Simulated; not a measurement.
# Functionals, potentials and the resistivity of Lu (P6_3/mmc), part 2 of 3

Each step names its level of theory.

So far, coupling constant λ: step 4 (resistivity: LDA at its own relaxed cell) 0.644. Also resistivity at 300 K (μΩ cm): step 4 43.0.

### 6. Electron–phonon run: PBEsol at its own relaxed cell

input.yaml reads:

```yaml
crystal:
  lattice:
    - [3.4442840393, 0.0, 0.0]
    - [-1.7221420196, 2.9828374759, 0.0]
    - [0.0, 0.0, 5.3446324896]
  atoms:
    - { symbol: Lu, position: [0.3333333333, 0.6666666667, 0.25] }
    - { symbol: Lu, position: [0.6666666667, 0.3333333333, 0.75] }
kpoints:
  mp_grid: { grid: [9, 9, 4] }
hamiltonian:
  xc: pbesol
scf:
  occupations: { method: methfessel_paxton, width: 0.2 }
output:
  eigenvalues: true
phonons:
  method: dfpt
  qmesh: [3, 3, 2]
  temperatures: { t_max: 1000, t_step: 50 }
  qpath:
    path:
      - [[0.0, 0.0, 0.0], [0.5, 0.0, 0.0], [0.33333333, 0.33333333, 0.0], [0.0, 0.0, 0.0], [0.0, 0.0, 0.5], [0.5, 0.0, 0.5], [0.33333333, 0.33333333, 0.5], [0.0, 0.0, 0.5]]
      - [[0.5, 0.0, 0.5], [0.5, 0.0, 0.0]]
      - [[0.33333333, 0.33333333, 0.5], [0.33333333, 0.33333333, 0.0]]
    npoints: 10
  electrical_resistivity:
    mesh: [12, 12, 8]
    temperatures: [20.0, 50.0, 80.0, 100.0, 150.0, 200.0, 273.0, 300.0, 400.0, 500.0, 600.0, 800.0]
  superconductivity: { mesh: [12, 12, 8], eliashberg_equations: false }
```

The run is started by

```sh
$ dft run input.yaml --threads 4 --pin off --max-ram 10240MiB --backend cpu --events-out ev --progress --plain --runs-dir out
```

The job ended after 4.7 min (4 threads of Arm Neoverse V2, shared host; peak memory 4.9 GiB).

This step gave:

```
zero point energy                                 : 0.03186 eV/cell
highest frequency, solved or plainly interpolated : 128.9 cm⁻¹
Debye temperature (second moment)                 : 165 K
resistivity at 300 K                              : 44.52 μΩ cm, mean of the axes
coupling constant λ                               : 0.5753
density of states at the Fermi level              : 1.529 states/eV a spin and cell
log mean phonon energy ħω_log                     : 9.09 meV
transport coupling constant λ_tr                  : 0.6426, 0.6426, 0.6531 (xx, yy, zz)
Drude plasma energy                               : 3.706, 3.706, 5.425 eV (xx, yy, zz)
resistivity times mean free path                  : 13.64, 13.64, 5.998 × 10⁻¹⁶ Ω m² (xx, yy, zz)
second-moment phonon energy ħω₂                   : 9.784 meV
coupling λ by branch                              : 0.144, 0.12, 0.0908, 0.0845, 0.0795, 0.0567 (branches by rank of frequency)
```

Resistivity, by row:

```
T (K)  ρ_xx (μΩ cm)    ρ_yy    ρ_zz  ρ by Ziman's lowest order, mean  ρ by relaxation times, mean  within 2 % of the coarser mesh
   20        0.3708  0.3708  0.1691                           0.5056                       0.3227                              no
   50         5.677   5.677   2.726                            5.225                        4.444                              no
   80         12.16   12.16   5.799                            10.54                        9.383                              no
  100         16.23   16.23   7.743                            13.96                        12.51                              no
  150         25.92   25.92   12.41                             22.2                        19.97                              no
  200         35.27   35.27   16.98                            30.24                         27.2                              no
  273         48.74   48.74   23.64                            41.91                        37.65                              no
  300         53.72   53.72   26.11                            46.24                        41.52                              no
  400          72.3    72.3   35.39                            62.54                        55.98                              no
  500         91.18   91.18   44.87                            79.27                        70.69                              no
  600         110.3   110.3   54.55                             96.4                        85.62                              no
  800         149.1   149.1   74.49                            131.6                        115.9                              no
```

By its own test the run is not converged in the mesh. λ = 0.575 and 44.5 μΩ cm at 300 K, against 0.644 and 43.0 in the run with LDA at its own relaxed cell (-10.7 % and +3.6 %). N(E_F) moves by +7.9 % and the coupling-weighted phonon energy by -0.2 %; λ goes as N/ω², which would give +8.3 % if the matrix elements stayed. The run's own test puts 29 % between its two finest meshes on the component of the resistivity at 300 K that moves most, more than that change; on the next coarser mesh the mean ρ changes by -1.4 % between the two runs, against +3.6 % on the finest.

### 7. Coupling and resistivity: the database cell, unrelaxed

The base functional is run at the starting cell, unrelaxed, so that the lattice constant is the database's and not the functional's.

This step: DFT PBE, scalar-relativistic, plane waves, PAW.

Edit input.yaml of step 6 so:

```diff
@@ -2,5 +2,5 @@
   lattice:
-    - [3.4442840393, 0.0, 0.0]
-    - [-1.7221420196, 2.9828374759, 0.0]
-    - [0.0, 0.0, 5.3446324896]
+    - [3.5031, 0.0, 0.0]
+    - [-1.75155, 3.033773592, 0.0]
+    - [0.0, 0.0, 5.5509]
   atoms:
@@ -11,3 +11,3 @@
 hamiltonian:
-  xc: pbesol
+  xc: pbe
 scf:
```

Wall time 5 min (4 threads); peak memory 4.9 GiB; 19 min of CPU time.

Numbers from this step:

```yaml
volume_per_atom: 29.50 Å³
zero_point_energy: 0.03006 eV/cell
highest_frequency_solved_or_plainly_interpolated: 115.7 cm⁻¹
debye_temperature_second_moment: 155 K
resistivity_at_300_k: 53.9 μΩ cm, mean of the axes
coupling_constant_lambda: 0.5553
density_of_states_at_the_fermi_level: 1.765 states/eV a spin and cell
log_mean_phonon_energy_omega_log: 8.529 meV
transport_coupling_constant_lambda_tr: 0.6143, 0.6143, 0.6468 (xx, yy, zz)
drude_plasma_energy: 3.274, 3.274, 5.068 eV (xx, yy, zz)
resistivity_times_mean_free_path: 14.94, 14.94, 6.174 × 10⁻¹⁶ Ω m² (xx, yy, zz)
second_moment_phonon_energy_omega: 9.191 meV
coupling_lambda_by_branch: 0.148, 0.115, 0.085, 0.0831, 0.0738, 0.05 (branches by rank of frequency)
```

Phonon-limited, linearised Boltzmann equation on a 12x12x8 mesh. The resistivity by temperature; values in μΩ cm:

```
temperature (K)  along x  along z
             20    0.514    0.221
             50     7.21     3.18
             80     15.1     6.60
            100     20.1     8.75
            150     31.9     13.9
            200     43.4     19.1
            273     60.0     26.6
            300     66.1     29.4
            400     89.0     40.0
            500      112     50.9
            600      135     61.9
            800      180     84.6
```

By its own test the run is not converged in the mesh. λ = 0.555 and 53.9 μΩ cm at 300 K. This session holds no earlier run at the same level of theory and cell to set it against. The run's own test puts 38 % between its two finest meshes on the component of the resistivity at 300 K that moves most, so it is not converged.

### 8. Relaxing tightly for phonons (PBE, PseudoDojo norm-conserving pseudopotentials)

Total energies from different potential files don't compare. The cutoff isn't typed and follows the default for these files.

This step: DFT PBE, scalar-relativistic, plane waves, PseudoDojo norm-conserving pseudopotentials.

input.yaml reads:

```yaml
crystal:
  lattice:
    - [3.5047618326, 0.0, 0.0]
    - [-1.7523809163, 3.0352127812, 0.0]
    - [0.0, 0.0, 5.4630268267]
  atoms:
    - { symbol: Lu, position: [0.3333333333, 0.6666666667, 0.25] }
    - { symbol: Lu, position: [0.6666666667, 0.3333333333, 0.75] }
kpoints:
  mp_grid: { grid: [9, 9, 6] }
hamiltonian:
  xc: pbe
  pseudopotentials: { kind: nc, accuracy: standard }
scf:
  occupations: { method: methfessel_paxton, width: 0.2 }
output:
  forces: true
  stress: true
  eigenvalues: true
relax:
  adjacent_minimum: "off"
  f_tol: 0.001
  max_steps: 60
  cell: { stress_tol: 0.01 }
```

The job ended after 12 s (4 threads; peak memory 0.74 GiB; 48 s of CPU time).

Little changed from the start: no atom moved by 0.005 Å and no cell edge by 0.1 %.

This step gave:

* pressure: 0.005189 GPa
* volume per atom: 29.03 Å³

The largest force is now zero by symmetry and the largest stress component 0.0053 GPa, small enough for phonons.

### 9. Resistivity: PseudoDojo files

Another set of potentials is tried, at its own relaxed cell, which can differ from that of the runs before.

input.yaml reads:

```yaml
crystal:
  lattice:
    - [3.5035001918, 0.0, 0.0]
    - [-1.7517500959, 3.0341201683, 0.0]
    - [0.0, 0.0, 5.4619642766]
  atoms:
    - { symbol: Lu, position: [0.3333333333, 0.6666666667, 0.25] }
    - { symbol: Lu, position: [0.6666666667, 0.3333333333, 0.75] }
kpoints:
  mp_grid: { grid: [9, 9, 4] }
hamiltonian:
  xc: pbe
  pseudopotentials: { kind: nc, accuracy: standard }
scf:
  occupations: { method: methfessel_paxton, width: 0.2 }
output:
  eigenvalues: true
phonons:
  method: dfpt
  qmesh: [3, 3, 2]
  temperatures: { t_max: 1000, t_step: 50 }
  qpath:
    path:
      - [[0.0, 0.0, 0.0], [0.5, 0.0, 0.0], [0.33333333, 0.33333333, 0.0], [0.0, 0.0, 0.0], [0.0, 0.0, 0.5], [0.5, 0.0, 0.5], [0.33333333, 0.33333333, 0.5], [0.0, 0.0, 0.5]]
      - [[0.5, 0.0, 0.5], [0.5, 0.0, 0.0]]
      - [[0.33333333, 0.33333333, 0.5], [0.33333333, 0.33333333, 0.0]]
    npoints: 10
  electrical_resistivity:
    mesh: [12, 12, 8]
    temperatures: [20.0, 50.0, 80.0, 100.0, 150.0, 200.0, 273.0, 300.0, 400.0, 500.0, 600.0, 800.0]
  superconductivity: { mesh: [12, 12, 8], eliashberg_equations: false }
```

The job ended after 21 min (4 threads; peak memory 5 GiB).

Numbers from this step:

```
zero point energy                                 : 0.03086 eV/cell
highest frequency, solved or plainly interpolated : 122.8 cm⁻¹
Debye temperature (second moment)                 : 159 K
resistivity at 300 K                              : 48.38 μΩ cm, mean of the axes
coupling constant λ                               : 0.533
density of states at the Fermi level              : 1.666 states/eV a spin and cell
log mean phonon energy ħω_log                     : 8.846 meV
transport coupling constant λ_tr                  : 0.599, 0.599, 0.6056 (xx, yy, zz)
Drude plasma energy                               : 3.405, 3.405, 5.169 eV (xx, yy, zz)
resistivity times mean free path                  : 14.73, 14.73, 6.142 × 10⁻¹⁶ Ω m² (xx, yy, zz)
second-moment phonon energy ħω₂                   : 9.514 meV
coupling λ by branch                              : 0.135, 0.109, 0.0809, 0.0809, 0.0757, 0.0517 (branches by rank of frequency)
```

The Eliashberg function α²F has structure finer than the step of the table below, so its rows give means over 0.5 meV, whole bins alone (the curve runs from 0.059 to 15.0 meV). Peaks (meV: height): α²F 7.02: 0.519, 10.80: 0.376, 12.45: 0.676; α²F tr 7.02: 0.658, 10.80: 0.429, 12.45: 0.887.

The Eliashberg function α²F by phonon energy; means over each step:

```
phonon energy (meV)      α²F   α²F tr
                0.5        0        0
                1.0   7.5e-5   1.1e-6
                1.5   3.6e-4   1.1e-4
                2.0  0.00135   3.6e-4
                2.5  0.00310   9.9e-4
                3.0  0.00561  0.00218
                3.5  0.00923  0.00424
                4.0   0.0139  0.00748
                4.5   0.0203   0.0122
                5.0   0.0290   0.0192
                5.5   0.0435   0.0322
                6.0   0.0674   0.0566
                6.5    0.139    0.144
                7.0    0.445    0.558
                7.5    0.417    0.513
                8.0    0.317    0.384
                8.5    0.289    0.310
                9.0    0.250    0.236
                9.5    0.290    0.307
               10.0    0.314    0.357
               10.5    0.326    0.382
               11.0    0.326    0.370
               11.5    0.284    0.328
               12.0    0.296    0.350
               12.5    0.517    0.668
               13.0    0.297    0.378
               13.5    0.128    0.149
               14.0   0.0476   0.0447
               14.5   0.0249   0.0197
```

Resistivity, by row:

```
T (K)  ρ_xx (μΩ cm)    ρ_yy    ρ_zz  ρ by Ziman's lowest order, mean  ρ by relaxation times, mean  within 2 % of the coarser mesh
   20        0.4207  0.4207  0.1841                           0.5669                       0.3713                              no
   50         6.338   6.338   2.809                             5.76                        4.869                              no
   80         13.49   13.49   5.906                            11.55                        10.17                              no
  100         17.98   17.98    7.86                            15.27                        13.52                              no
  150         28.63   28.63   12.56                            24.23                         21.5                              no
  200         38.92   38.92   17.18                               33                        29.26                              no
  273         53.81   53.81   23.96                            45.81                        40.53                              no
  300         59.32   59.32   26.49                             50.6                        44.71                              no
  400         79.91   79.91   36.05                            68.63                        60.36                              no
  500         100.7   100.7   45.88                             87.1                        76.21                              no
  600         121.6   121.6   55.96                            105.9                        92.15                              no
  800         163.3   163.3   76.72                              144                          124                              no
```

Some states were left unconverged by the eigensolver. By its own test the run is not converged in the mesh. λ = 0.533 and 48.4 μΩ cm at 300 K. This session holds no earlier run at the same level of theory and cell to set it against. The run's own test puts 38 % between its two finest meshes on the component of the resistivity at 300 K that moves most, so it is not converged.

(Continued in part 3 of 3.)

[Logs are printed without paths, hosts, clocks, repeated set-up lines and the standing remarks that a program may print on its own settings, such as how far it seeks lower states.]

[Hosts, paths, dates, database ids (printed as entryN), source tags and the programs' standing remarks are cut or masked in the printed files.]
